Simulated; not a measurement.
# Puckered GeSe bilayer (AA) in a perpendicular field, part 2 of 3

What dipole does a perpendicular field induce in the puckered GeSe bilayer (AA), and does the gap follow? A positive field points along +c.

Plane-wave DFT, PBE-D3(BJ), built-in PAW.

So far. Step 2 (Relaxing the slab): The lattice constant a goes from 4.260 to 4.254 Å.

### 3. Atoms held, field 0, start network

A sawtooth potential applies the field, turning back in the middle of the vacuum. With the dipole correction the typed value is the field outside the slab. The induced dipole is small, so the SCF threshold is tight.

The cell differs from the one that the last finished run ended in (c 47.392 → 26.446 Å).

File input.yaml:

```yaml
crystal:
  lattice:
    - [4.2537945999, 0.0, 0.0]
    - [0.0, 3.9483940563, 0.0]
    - [0.0, 0.0, 26.4462486455]
  atoms:
    - { symbol: Ge, position: [0.0457670497, 0.0, 0.3438328204] }
    - { symbol: Se, position: [0.4554800916, 0.5, 0.3403129162] }
    - { symbol: Se, position: [0.9584283741, 0.0, 0.4401674573] }
    - { symbol: Ge, position: [0.5403244846, 0.5, 0.4373853276] }
    - { symbol: Ge, position: [0.0403244846, 0.0, 0.5626146724] }
    - { symbol: Se, position: [0.4584283741, 0.5, 0.5598325427] }
    - { symbol: Se, position: [0.9554800916, 0.0, 0.6596870838] }
    - { symbol: Ge, position: [0.5457670497, 0.5, 0.6561671796] }
kpoints:
  mp_grid: { grid: [10, 12, 1] }
  band_path:
    path:
      - [0, 0, 0]
      - [0.5, 0, 0]
      - [0.5, 0.5, 0]
      - [0, 0, 0]
      - [0, 0.5, 0]
      - [0.5, 0.5, 0]
    npoints: 16
hamiltonian:
  xc: pbe
  dispersion: d3bj
scf:
  occupations: { method: fermi_dirac, width: 0.02585 }
  convergence: { dr2_threshold: 1.0e-10 }
efield:
  axis: 3
  dipole_correction: true
  ramp_position: 0.97
  ramp_width: 0.06
  amplitude: 0
output:
  dos: { projected: true, e_range: [-6, 5] }
  write_potential: true
  write_density: true
  volumetric_format: npy
  elf: true
```

Launch:

```bash
> dft run input.yaml --threads 4 --pin off --max-ram 8192MiB --backend cpu --events-out ev --progress --plain --runs-dir out
```

Numbers of over 12 decimals in the logs are rounded to 6 here.

Output:

```text
[...]
Crystal: 8 atoms, lattice volume = 444.182 Å³
Basis set: ecut = 420 eV, 8663 PW (Γ)
Bands: 72, of which v1, the nominal top of the filled ones, is band 60 counted from 1 (59 counted from 0)
Symmetry: 2 space group operations
k-points: 42 of 120 (time reversal used)
[...]
SCF iter   1: F=—  HF=-39060.238323 eV  |F-HF|=—  |Δ(HF+E_count)|=         —  Δρ=1.53e-3  dr2=4.02e-2  ethr=1.77e-3  p=0.000 e·Å  D=1.39e-14 V/Å  ΔV_dip=-0.00 eV  dr2_dipole=6.67e-9  V_vac-E_F(+/−)=4.28/4.28 eV  ⟨swp⟩=7.4  Hψ=11445  notcnv=0  defer=10
efield: sawtooth ramp at fractional position 0.9700 (set: `efield.ramp_position`, or a place that a band, a saddle search or an elastic batch's reference lends), width 0.0600; the density the first Hamiltonian is built on has a dipole p = 0.000 e·Å; the dipole correction subtracts the counter field D = 1.39e-14 V/Å, which shifts the + side's vacuum level by -0.00 eV against the − side's; the planar-averaged density in the ramp window peaks in size at 3.3e-6 e/Å³
[...]
SCF iter   2: F=—  HF=-39060.232416 eV  |F-HF|=—  |Δ(HF+E_count)|=   5.91e-3  Δρ=8.45e-4  dr2=2.25e-2  ethr=3.35e-5  p=0.000 e·Å  D=1.74e-5 V/Å  ΔV_dip=-0.00 eV  dr2_dipole=5.04e-8  V_vac-E_F(+/−)=4.27/4.27 eV  ⟨swp⟩=2.8  Hψ=4534  notcnv=0  defer=242
[...]
SCF iter  12: F=-39060.230593 eV  HF=-39060.230593 eV  |F-HF|=2.18e-11  |Δ(HF+E_count)|=  2.11e-10  Δρ=6.00e-8  dr2=8.03e-11  ethr=1.00e-12  p=-0.000 e·Å  D=-5.49e-9 V/Å  ΔV_dip=0.00 eV  dr2_dipole=1.56e-14  V_vac-E_F(+/−)=4.08/4.08 eV  ⟨swp⟩=9.8  Hψ=11006  notcnv=0
[...]
SCF 1 converged in 12 iterations: F = -39060.230593 eV  dr2 = 8.03e-11
[...]
NSCF: frozen V_eff on 81 k-points
efield: sawtooth ramp at fractional position 0.9700 (kept from the solve that this one continues, or follows in the run), width 0.0600; the density the first Hamiltonian is built on has a dipole p = -0.000 e·Å; the dipole correction subtracts the counter field D = -5.49e-9 V/Å, which shifts the + side's vacuum level by +0.00 eV against the − side's; the planar-averaged density in the ramp window peaks in size at 9.3e-7 e/Å³
WARN: The output density's exchange-correlation potential varies sharply where the density is thin. Do not read a vacuum level from v_tot or v_xc, or from such a field of the output density. On a cell that repeats whose density bears no net charge and no dipole along the vacuum's axis use v_es (v_loc + v_h of the components); under efield.dipole_correction with no amplitude use v_es + v_field, which holds any externa [...]
SCF converged after 12 iterations
Free energy (F): -39060.230593 eV
[...]
Internal energy: -39060.230593 eV  (E = F + TS)
E sigma→0 (E₀):  -39060.230593 eV
Fermi energy:    1.411437 eV
Dipole field:    D = -0.000000 V/Å  (p = -0.000000 e·Å, saw-weighted, corrected)
Work function:   Φ+ = 4.0848 eV   Φ− = 4.0848 eV
Levels:          The Fermi level and band energies are counted from a zero that moves with the ramp; work functions are not
[...]
--- Band table (eV; the first three rows and the last of 42) ---
  k-point 0: bands = [... 56 lower, -1.0585, -0.9214, -0.1833, 0.2533, 2.3869, 3.3020, 3.5868, 3.7402, ... 8 higher]
  k-point 1: bands = [... 56 lower, -0.8800, -0.7605, -0.2060, 0.2725, 2.3563, 3.3321, 3.8114, 3.9408, ... 8 higher]
  k-point 2: bands = [... 56 lower, -0.6734, -0.4745, -0.2249, 0.3019, 2.2891, 3.4048, 3.7210, 3.8010, ... 8 higher]
  k-point 41: bands = [... 56 lower, -1.5417, -1.5417, -0.4611, -0.4611, 3.5807, 3.5807, 4.1871, 4.1871, ... 8 higher]
```

Wall time 2.2 min (4 threads of Intel Xeon at 2.50GHz (Skylake/Cascade Lake), shared host); peak memory 2.2 GiB.

Reading the cycles: dr2 is the Hartree energy of the density residual (eV), the measure of convergence; HF is the Harris–Foulkes estimate of the energy, which meets the free energy F at convergence.

This step gave:

```
gap on the k-mesh                  : 0.9667 eV
dipole along the normal            : -2.90e-7 e·Å
gap along the path                 : 0.9667 eV
smallest direct gap along the path : 1.063 eV
ionisation energy, upper face      : 4.579 eV
electron affinity, upper face      : 3.612 eV
gap, the smaller of path and mesh  : 0.9667 eV
```

Running mean over a fixed 2.8 Å (it still follows the layers) of the planar mean; the ramp of the sawtooth is left out. Table of electron's electrostatic potential energy less the Fermi level by z:

z (Å), electron's electrostatic potential energy less the Fermi level (eV) and a bar from the least value:
```
      3.5       4.08 ##############################
      4.0       4.08 ##############################
      4.5       4.08 ##############################
      5.0       4.08 ##############################
      5.5       4.07 ##############################
      6.0       4.03 ##############################
      6.5       3.84 #############################
      7.0       3.03 ##########################
      7.5       1.19 ####################
      8.0      -1.02 ############
      8.5      -2.61 ######
      9.0      -3.17 ####
      9.5      -3.66 ###
     10.0      -4.29 
     10.5      -4.40 
     11.0      -3.94 ##
     11.5      -3.39 ####
     12.0      -3.04 #####
     12.5      -2.15 ########
     13.0      -1.29 ###########
     13.5      -1.34 ###########
     14.0      -2.28 ########
     14.5      -3.09 #####
     15.0      -3.43 ####
     15.5      -4.01 #
     16.0      -4.43 
     16.5      -4.24 #
     17.0      -3.59 ###
     17.5      -3.13 #####
     18.0      -2.50 #######
     18.5      -0.80 #############
     19.0       1.42 #####################
     19.5       3.18 ###########################
     20.0       3.88 #############################
     20.5       4.04 ##############################
     21.0       4.07 ##############################
     21.5       4.08 ##############################
     22.0       4.08 ##############################
     22.5       4.08 ##############################
     23.0       4.08 ##############################
```

The density of states has structure finer than the step of the table below, so its rows give means over 0.25 eV, whole bins alone (the curve runs from -6 to 2.46 eV). Peaks (eV: height): -3.900: 9.67, -2.940: 8.89, -2.750: 8.45, -1.150: 8.14, 0.920: 8.76, 1.940: 8.28, 2.350: 7.68.

Table of density of states by energy, zero at the Fermi level of the run, which the smearing sets inside the gap; means over each step:

```
energy (eV)  density of states (states/eV a cell)
      -5.75                                     0
      -5.50                                  1.57
      -5.25                                  2.32
      -5.00                                  4.00
      -4.75                                  3.29
      -4.50                                  3.54
      -4.25                                  5.72
      -4.00                                  6.56
      -3.75                                  6.91
      -3.50                                  5.65
      -3.25                                  6.12
      -3.00                                  7.36
      -2.75                                  7.25
      -2.50                                  5.67
      -2.25                                  2.88
      -2.00                                  4.75
      -1.75                                  4.93
      -1.50                                  5.60
      -1.25                                  5.71
      -1.00                                  4.52
      -0.75                                  1.22
      -0.50                                 0.135
      -0.25                                     0
       0.00                                     0
       0.25                                     0
       0.50                                 0.215
       0.75                                  2.76
       1.00                                  5.15
       1.25                                  4.94
       1.50                                  5.35
       1.75                                  5.99
       2.00                                  6.83
       2.25                                  7.09
```

Projected DOS per atom over height of the atomic layer and energy from the Fermi level. Layers: GeSe GeSe GeSe GeSe from below.

Values in states/eV, 22 rows by 4 columns, each cell a mean:
```
0.84 0.78 0.78 0.84
0.82 0.72 0.72 0.82
0.67 0.62 0.62 0.67
0.57 0.56 0.56 0.57
0.32 0.37 0.37 0.32
0.00 0.00 0.00 0.00
0.00 0.00 0.00 0.00
0.01 0.01 0.01 0.01
0.27 0.22 0.22 0.27
0.75 0.65 0.65 0.75
0.72 0.59 0.59 0.72
0.58 0.58 0.58 0.58
0.52 0.45 0.45 0.52
0.95 0.84 0.84 0.95
0.82 0.86 0.86 0.82
0.70 0.73 0.73 0.70
0.89 0.88 0.88 0.89
0.64 0.70 0.70 0.64
0.35 0.43 0.43 0.35
0.39 0.47 0.47 0.39
0.19 0.27 0.27 0.19
0.00 0.00 0.00 0.00
```
Columns: height of the atomic layer (Å) from 9.05 to 17.4 (not evenly spaced); rows upwards: energy from the Fermi level (eV) from -5.96 to 2.41.

The electronic bands at the labelled points (eV, zero at the Fermi level of the run, which the smearing sets inside the gap):

```
  point  band 57  band 58  band 59  band 60  band 61  band 62  band 63  band 64
      Γ    -2.47    -2.33    -1.59    -1.16     0.98     1.89     2.18     2.33
halfway    -2.19    -1.42    -1.29    -1.17     0.92     1.59     1.62     2.23
      X    -0.98    -0.98    -0.83    -0.83     0.89     0.89     1.07     1.07
halfway    -2.16    -2.16    -1.78    -1.78     1.85     1.85     2.84     2.84
      S    -2.95    -2.95    -1.87    -1.87     2.17     2.17     2.78     2.78
halfway    -1.91    -1.74    -1.22    -0.85     0.87     1.27     1.44     1.76
      Γ    -2.47    -2.33    -1.59    -1.16     0.98     1.89     2.18     2.33
halfway    -2.11    -1.57    -1.45    -1.12     0.85     1.56     1.56     2.06
      Y    -1.49    -1.49    -1.13    -1.13     0.62     0.62     1.04     1.04
halfway    -2.50    -2.50    -1.81    -1.81     1.78     1.78     2.53     2.53
      S    -2.95    -2.95    -1.87    -1.87     2.17     2.17     2.78     2.78
```

ELF in the ca plane at fractional y = 0.000, with atoms of Ge and Se within 0.2 Å of it. It is the smooth field of the valence electrons, not physical close to the nuclei.

Ten even steps from '0' (0.00) to '9' (0.83), each cell a mean:
```
00000000000000002699742245885248952664124589
00000000000000001379876544688679841576654468
00000000000000000024666422478888620256542247
00000000000000000000111100146665300011110024
00000000000000000000000000012221000000000001
00000000000000000000000000000000000000000000
00000000000000000000112210001110000011211000
00000000000000000012333321134554200133332112
00000000000000000135543333478998621344333347
00000000000000001477520134789999942552013478
00000000000000002688610035896369953651003589
```
Columns run along c (16.0 Å, from fractional 0.04 to 0.64 of the cell), rows up along a (4.3 Å). Atoms in or near the plane, at fractional coordinates: Ge at (0.34, 0.05), Se at (0.44, 0.96), Ge at (0.56, 0.04).

Valence density in the ca plane at fractional y = 0.000, with atoms of Ge and Se within 0.2 Å of it. It is the smooth field of the valence electrons, not physical close to the nuclei.

Ten steps, logarithmic in the rise over the least value, from '0' (0 e/Å³) to '9' (41 e/Å³), each cell a mean:
```
00000000000000000000135421126984100014652112
00000000000000000000011110124652100011211011
00000000000000000000000000011221000000000001
00000000000000000000000000000100000000000000
00000000000000000000000000000000000000000000
00000000000000000000000000000000000000000000
00000000000000000000000000000000000000000000
00000000000000000000001000000000000000100000
00000000000000000000123210001111000012321000
00000000000000000000258731112432100025863111
00000000000000000001269831126874100126983112
```
Columns run along c (16.0 Å, from fractional 0.04 to 0.64 of the cell), rows up along a (4.3 Å). Atoms in or near the plane, at fractional coordinates: Ge at (0.34, 0.05), Se at (0.44, 0.96), Ge at (0.56, 0.04).

Electrostatic potential energy in the ca plane at fractional y = 0.000, with atoms of Ge and Se within 0.2 Å of it. With pseudopotentials it is smooth inside the atoms' cores, unlike the true potential.

Ten even steps from '0' (-32 eV) to '9' (6 eV), each cell a mean:
```
99999999999999999998510037735763699851003773
99999999999999999999864578853443799985447885
99999999999999999999988899985457999998888998
99999999999999999999999999998889999999999999
99999999999999999999999999999999999999999999
99999999999999999999999999999999999999999999
99999999999999999999999999999999999999999999
99999999999999999999876789999999999987778999
99999999999999999998631158987678999863125899
99999999999999999997300016863335899830001687
99999999999999999997300016744653699730001674
```
Columns run along c (16.0 Å, from fractional 0.04 to 0.64 of the cell; values clipped at the 3rd and 97th percentile), rows up along a (4.3 Å). Atoms in or near the plane, at fractional coordinates: Ge at (0.34, 0.05), Se at (0.44, 0.96), Ge at (0.56, 0.04).

The gap is 0.97 eV, with the valence edge 4.58 eV and the conduction edge 3.61 eV under the upper vacuum level.

### 4. Single point, field 0.05 V/Å

Edit input.yaml of step 3 so:

```diff
@@ -36,5 +36,4 @@
   ramp_width: 0.06
-  amplitude: 0
+  amplitude: 0.05
 output:
-  dos: { projected: true, e_range: [-6, 5] }
   write_potential: true
@@ -42,2 +41 @@
   volumetric_format: npy
-  elf: true
```

Output:

```text
[...]
Crystal: 8 atoms, lattice volume = 444.182 Å³
Basis set: ecut = 420 eV, 8663 PW (Γ)
Bands: 72, of which v1, the nominal top of the filled ones, is band 60 counted from 1 (59 counted from 0)
Symmetry: 2 space group operations
k-points: 42 of 120 (time reversal used)
[...]
k-point 0: bands = [... 56 lower, -1.0535, -0.9209, -0.1837, 0.2534, 2.3864, 3.3017, 3.5858, 3.7409, ... 8 higher]
  k-point 1: bands = [... 56 lower, -0.8809, -0.7598, -0.2062, 0.2726, 2.3557, 3.3318, 3.8103, 3.9416, ... 8 higher]
  k-point 2: bands = [... 56 lower, -0.6738, -0.4747, -0.2248, 0.3020, 2.2887, 3.4045, 3.7197, 3.8020, ... 8 higher]
  k-point 41: bands = [... 56 lower, -1.5425, -1.5414, -0.4638, -0.4584, 3.5756, 3.5851, 4.1870, 4.1873, ... 8 higher]
[key lines of the parts left out:]
SCF converged after 14 iterations
Free energy (F): -39060.231818 eV
Fermi energy:    1.412111 eV
Dipole field:    D = 0.019968 V/Å  (p = 0.049015 e·Å, saw-weighted, corrected)
```

Run time: 4.2 min. Hardware: 4 threads; peak memory 1.8 GiB.

The dipole is 0.0490 e·Å, and the gap 0.957 eV.

### 5. Single point, field -0.05 V/Å

Edit input.yaml of step 4 so:

```diff
@@ -36,3 +36,3 @@
   ramp_width: 0.06
-  amplitude: 0.05
+  amplitude: -0.05
 output:
```

Output:

```text
[...]
Crystal: 8 atoms, lattice volume = 444.182 Å³
Basis set: ecut = 420 eV, 8663 PW (Γ)
Bands: 72, of which v1, the nominal top of the filled ones, is band 60 counted from 1 (59 counted from 0)
Symmetry: 2 space group operations
k-points: 42 of 120 (time reversal used)
[...]
k-point 0: bands = [... 56 lower, -1.0535, -0.9209, -0.1837, 0.2534, 2.3864, 3.3017, 3.5858, 3.7409, ... 8 higher]
  k-point 1: bands = [... 56 lower, -0.8809, -0.7598, -0.2062, 0.2726, 2.3557, 3.3318, 3.8103, 3.9416, ... 8 higher]
  k-point 2: bands = [... 56 lower, -0.6738, -0.4747, -0.2248, 0.3020, 2.2887, 3.4045, 3.7197, 3.8020, ... 8 higher]
  k-point 41: bands = [... 56 lower, -1.5425, -1.5414, -0.4637, -0.4584, 3.5756, 3.5851, 4.1870, 4.1873, ... 8 higher]
[key lines of the parts left out:]
SCF converged after 14 iterations
Free energy (F): -39060.231818 eV
Fermi energy:    1.412111 eV
Dipole field:    D = -0.019967 V/Å  (p = -0.049014 e·Å, saw-weighted, corrected)
```

The job ended after 4.3 min (4 threads; peak memory 1.8 GiB; 12 min of CPU time).

The dipole is -0.0490 e·Å, and the gap 0.957 eV.

### 6. Single point, field 0.1 V/Å

Edit input.yaml of step 5 so:

```diff
@@ -34,5 +34,5 @@
   dipole_correction: true
-  ramp_position: 0.97
-  ramp_width: 0.06
-  amplitude: -0.05
+  ramp_position: 0.9584
+  ramp_width: 0.0832
+  amplitude: 0.1
 output:
```

Output:

```text
[...]
Crystal: 8 atoms, lattice volume = 444.182 Å³
Basis set: ecut = 420 eV, 8663 PW (Γ)
Bands: 72, of which v1, the nominal top of the filled ones, is band 60 counted from 1 (59 counted from 0)
Symmetry: 2 space group operations
k-points: 42 of 120 (time reversal used)
[...]
k-point 0: bands = [... 56 lower, -1.0444, -0.9195, -0.1847, 0.2537, 2.3846, 3.3008, 3.5830, 3.7428, ... 8 higher]
  k-point 1: bands = [... 56 lower, -0.8836, -0.7578, -0.2070, 0.2728, 2.3541, 3.3309, 3.8070, 3.9439, ... 8 higher]
  k-point 2: bands = [... 56 lower, -0.6751, -0.4754, -0.2243, 0.3021, 2.2872, 3.4035, 3.7160, 3.8050, ... 8 higher]
  k-point 41: bands = [... 56 lower, -1.5438, -1.5415, -0.4664, -0.4557, 3.5699, 3.5887, 4.1870, 4.1876, ... 8 higher]
[key lines of the parts left out:]
SCF converged after 15 iterations
Free energy (F): -39060.235493 eV
Fermi energy:    1.413812 eV
Dipole field:    D = 0.039923 V/Å  (p = 0.098000 e·Å, saw-weighted, corrected)
```

Elapsed: 5 min, on 4 threads; peak memory 1.9 GiB.

The dipole is 0.0980 e·Å, and the gap 0.945 eV.

### 7. Atoms held, field -0.1 V/Å

Edit input.yaml of step 6 so:

```diff
@@ -36,3 +36,3 @@
   ramp_width: 0.0832
-  amplitude: 0.1
+  amplitude: -0.1
 output:
```

Output:

```text
[...]
Crystal: 8 atoms, lattice volume = 444.182 Å³
Basis set: ecut = 420 eV, 8663 PW (Γ)
Bands: 72, of which v1, the nominal top of the filled ones, is band 60 counted from 1 (59 counted from 0)
Symmetry: 2 space group operations
k-points: 42 of 120 (time reversal used)
[...]
k-point 0: bands = [... 56 lower, -1.0444, -0.9195, -0.1847, 0.2537, 2.3846, 3.3008, 3.5830, 3.7428, ... 8 higher]
  k-point 1: bands = [... 56 lower, -0.8836, -0.7578, -0.2070, 0.2728, 2.3541, 3.3309, 3.8070, 3.9439, ... 8 higher]
  k-point 2: bands = [... 56 lower, -0.6751, -0.4754, -0.2243, 0.3021, 2.2872, 3.4035, 3.7160, 3.8050, ... 8 higher]
  k-point 41: bands = [... 56 lower, -1.5438, -1.5415, -0.4664, -0.4557, 3.5699, 3.5887, 4.1870, 4.1876, ... 8 higher]
[key lines of the parts left out:]
SCF converged after 16 iterations
Free energy (F): -39060.235493 eV
Fermi energy:    1.413812 eV
Dipole field:    D = -0.039927 V/Å  (p = -0.098009 e·Å, saw-weighted, corrected)
```

Elapsed: 5.1 min, on 4 threads; peak memory 1.8 GiB.

The dipole is -0.0980 e·Å, and the gap 0.945 eV.

### 8. Atoms held, field 0.2 V/Å

Edit input.yaml of step 7 so:

```diff
@@ -36,3 +36,3 @@
   ramp_width: 0.0832
-  amplitude: -0.1
+  amplitude: 0.2
 output:
```

Output:

```text
[...]
Crystal: 8 atoms, lattice volume = 444.182 Å³
Basis set: ecut = 420 eV, 8663 PW (Γ)
Bands: 72, of which v1, the nominal top of the filled ones, is band 60 counted from 1 (59 counted from 0)
Symmetry: 2 space group operations
k-points: 42 of 120 (time reversal used)
[...]
k-point 0: bands = [... 56 lower, -1.0250, -0.9142, -0.1886, 0.2550, 2.3776, 3.2966, 3.5720, 3.7499, ... 8 higher]
  k-point 1: bands = [... 56 lower, -0.8935, -0.7507, -0.2101, 0.2738, 2.3475, 3.3267, 3.7947, 3.9520, ... 8 higher]
  k-point 2: bands = [... 56 lower, -0.6802, -0.4781, -0.2225, 0.3025, 2.2815, 3.3991, 3.7034, 3.8147, ... 8 higher]
  k-point 41: bands = [... 56 lower, -1.5478, -1.5432, -0.4716, -0.4502, 3.5563, 3.5937, 4.1873, 4.1884, ... 8 higher]
[key lines of the parts left out:]
SCF converged after 15 iterations
Free energy (F): -39060.250196 eV
Fermi energy:    1.417878 eV
Dipole field:    D = 0.079868 V/Å  (p = 0.196051 e·Å, saw-weighted, corrected)
```

The job ended after 4.6 min (4 threads; peak memory 1.8 GiB; 12 min of CPU time).

The dipole is 0.196 e·Å, and the gap 0.917 eV.

(Continued in part 3 of 3.)

[Logs are printed without paths, hosts, clocks, repeated set-up lines and the standing remarks that a program may print on its own settings, such as how far it seeks lower states.]

[Hosts, paths, dates, database ids (printed as entryN), source tags and the programs' standing remarks are cut or masked in the printed files.]

[Maps of the electrostatic potential energy from the program leave out the sawtooth potential of an applied field or a dipole correction, so their vacuum need not be flat; planar profiles and work functions include it.]

[The density of states shown here was stored with 400 of the rows of the run's finer table, so its peaks can read low, often by over a quarter, or be missed, and its means over a window can be off by a tenth or more.]
